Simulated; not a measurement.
## CuF (model cell, started as wurtzite): phonon inputs changed

Aim: a phonon run on CuF (model cell, started as wurtzite) at the usual settings, then tests of other inputs against it.

Method: DFT PBEsol, scalar-relativistic, plane waves, PAW.

Most raw output is cut from this account.

The structure was built from a prototype and need not be the compound's stable phase.

### Step 1. Set-up

It takes space group P6_3mc (No. 186, hexagonal). Conventional cell: a = 2.753 Å, b = 2.753 Å, c = 6.752 Å, α = 90.00°, β = 90.00°, γ = 120.00°. Cu has 4 F at 1.90 to 2.17 Å nearest. F has 4 Cu at 1.90 to 2.17 Å nearest. Farther neighbours and most contacts between anions are not listed.

### Step 2. Zone-centre response

The cell comes from relaxations at this level that are not shown. The zone centre comes first: it holds the modes that light can see, as far as symmetry allows. No field response is asked, and the gap on the mesh is small against the smearing.

input.yaml

```yaml
crystal:
  lattice:
    - [2.7533824351, -2.4657e-06, 0.0]
    - [-1.3766890822, 2.384500368, 0.0]
    - [0.0, 0.0, 6.7521585394]
  atoms:
    - { symbol: Cu, position: [0.3333333333, 0.6666666667, 0.047034047] }
    - { symbol: Cu, position: [0.6666666667, 0.3333333333, 0.547034047] }
    - { symbol: F, position: [0.3333333333, 0.6666666667, 0.327965953] }
    - { symbol: F, position: [0.6666666667, 0.3333333333, 0.827965953] }
kpoints:
  mp_grid: { grid: [15, 15, 6] }
hamiltonian:
  xc: pbesol
scf:
  occupations: { method: methfessel_paxton, width: 0.15 }
output:
  eigenvalues: true
phonons:
  method: dfpt
```

Run with:

```bash
$ dft run input.yaml --threads 4 --pin off --max-ram 7168MiB --backend cpu --events-out ev --progress --plain --runs-dir out
```

Wall time 64 s (4 threads of Arm Neoverse V2, shared host); peak memory 1.8 GiB; 4 min of CPU time.

This run has no spin polarisation, although Cu can carry a moment.

This step gave:

```yaml
volume_per_atom: 11.08 Å³
gap_on_the_k_mesh: 0.08065 eV
sum_rule_residual_before_enforcement: 1.28e-4 eV/Å²
point_group: 6mm
highest_optical_mode_at_the_zone_centre_no_lo_to_term: 438.3 cm⁻¹
lowest_optical_zone_centre_mode: -55.31 cm⁻¹
```

Patterns of degenerate modes are one choice out of their space. The modes at Γ (shares of kinetic energy by element, %) (negative means imaginary):

```tsv
mode	frequency (cm⁻¹)	symmetry	Cu %	F %
1	-55.3	E1	23	77
2	-55.3	E1	23	77
3	-48.9	E2	97	3
4	-48.9	E2	97	3
5	0.0	acoustic	77	23
6	0.0	acoustic	77	23
7	0.0	acoustic	77	23
8	109.2	E2	3	97
9	109.2	E2	3	97
10	269.0	B1	95	5
11	423.4	A1	23	77
12	438.3	B1	5	95
```

Displacements in mode 2 (-55.3 cm⁻¹), the largest set to 1:
```
Cu1  0.02 -0.30  0.00
Cu2  0.02 -0.30  0.00
F3  -0.07  1.00  0.00
F4  -0.07  1.00  0.00
```

Displacements in mode 11 (423.4 cm⁻¹), the largest set to 1:
```
Cu1  0.00  0.00 -0.30
Cu2  0.00  0.00 -0.30
F3   0.00  0.00  1.00
F4   0.00  0.00  1.00
```

Before it was imposed, the acoustic sum rule was missed by 1.3e-4 eV/Å². Small misses are needed for a sound result but don't prove that mesh and cutoff are converged. The lowest optical mode is imaginary, 55.3i cm⁻¹, so the energy falls along it.

### Step 3. Response at finite wavevector

The mesh has a single point along some directions, so zone-edge points there are not solved. Linear response on a 3×3×1 q mesh gives force constants as far as a supercell of that size would.

input.yaml: that of step 2 with these lines changed.

```diff
@@ -20 +20,9 @@
   method: dfpt
+  qmesh: [3, 3, 1]
+  temperatures: { t_max: 1000, t_step: 50 }
+  qpath:
+    path:
+      - [[0.0, 0.0, 0.0], [0.5, 0.0, 0.0], [0.33333333, 0.33333333, 0.0], [0.0, 0.0, 0.0], [0.0, 0.0, 0.5], [0.5, 0.0, 0.5], [0.33333333, 0.33333333, 0.5], [0.0, 0.0, 0.5]]
+      - [[0.5, 0.0, 0.5], [0.5, 0.0, 0.0]]
+      - [[0.33333333, 0.33333333, 0.5], [0.33333333, 0.33333333, 0.0]]
+    npoints: 10
```

Elapsed: 12 min, on 4 threads; peak memory 4.1 GiB.

Numbers from this step:

```yaml
sum_rule_residual_before_enforcement: 1.29e-4 eV/Å²
lowest_mode_on_the_q_mesh_acoustic_modes_at_gamma_apart: -55.31 cm⁻¹
highest_frequency_at_a_solved_wavevector_no_lo_to_term_at_gamma: 438.3 cm⁻¹
```

Frequencies (cm⁻¹) solved at each irreducible wavevector; negative means imaginary. Frequencies by wavevector, by row:

```tsv
q in reciprocal lattice units	star	mode 1	mode 2	mode 3	mode 4	mode 10	mode 11	mode 12
0 0 0	1	-55.3	-55.3	-48.9	-48.9	269	423.4	438.3
0 0.3333 0	6	14.5	30.5	35.7	62.9	277.4	384.1	401
0.3333 0.3333 0	2	49.9	64.6	64.6	66.6	265.2	377	377
```

Symmetry leaves 3 wavevectors to solve. The lowest mode among them, the acoustic zeros apart, lies at Γ and is imaginary, 55.3i cm⁻¹, so the energy falls along it.

### Step 4. Test: a typed displacement of 0.3 Å

The change under test: a typed displacement of 0.3 Å. A short step drowns in force noise and a long one picks up anharmonic terms. Against the base run the input also has finite displacements, to which this key belongs, in place of linear response, in the unit cell and a cap on SCF iterations.

input.yaml, the sections that differ from step 3:

```yaml
scf:
  occupations: { method: methfessel_paxton, width: 0.15 }
  max_iter: 60
phonons:
  method: fd
  supercell: [1, 1, 1]
  amplitude: 0.3
# crystal, kpoints, hamiltonian, output: as in step 3
```

The job ended after 48 s (4 threads; peak memory 0.68 GiB).

The run was cut off at its time limit.

The program's message: “Warning: RAYON”

The fault put into the input: a displacement far too long.

### Step 5. Test: a typed displacement of 0.01 Å

The change under test: a typed displacement of 0.01 Å. A short step drowns in force noise and a long one picks up anharmonic terms. Against the base run the input also has finite displacements, to which this key belongs, in place of linear response, in the unit cell.

input.yaml: that of step 4 with these lines changed.

```diff
@@ -16,3 +16,2 @@
   occupations: { method: methfessel_paxton, width: 0.15 }
-  max_iter: 60
 output:
@@ -22,2 +21,2 @@
   supercell: [1, 1, 1]
-  amplitude: 0.3
+  amplitude: 0.01
```

Elapsed: 19 s, on 4 threads; peak memory 0.67 GiB.

The run was cut off at the time limit after its SCF cycle had converged; no result of it is taken.

The program's message: “Warning: RAYON”

### Step 6. Results

* highest optical mode at the zone centre (no LO-TO term), base: 438 cm⁻¹
* lowest optical zone-centre mode, base: -55.3 cm⁻¹

With a typed displacement of 0.3 Å the run was stopped at its time limit after 48 s, which says nothing on the setting. With a typed displacement of 0.01 Å the run was stopped at its time limit after 19 s, which says nothing on the setting. The base run itself has imaginary modes: it ran to its end, but the structure is not a minimum. The q mesh is too sparse to interpolate, so only the solved wavevectors are given. Where the field response was not run the interpolation lacks the dipole term, so the LO-TO splitting is missing from branches, density of states and sums. A phonon run warned that its eigensolver left some bands unconverged in a pass. The starting cell was built on a prototype and not taken from a measurement, so the phase need not exist. These are harmonic frequencies at zero temperature: anharmonic shifts, linewidths and thermal expansion are left out.

[Logs are printed without paths, hosts, clocks, repeated set-up lines and the standing remarks that a program may print on its own settings, such as how far it seeks lower states.]

[Hosts, paths, dates, database ids (printed as entryN), source tags and the programs' standing remarks are cut or masked in the printed files.]
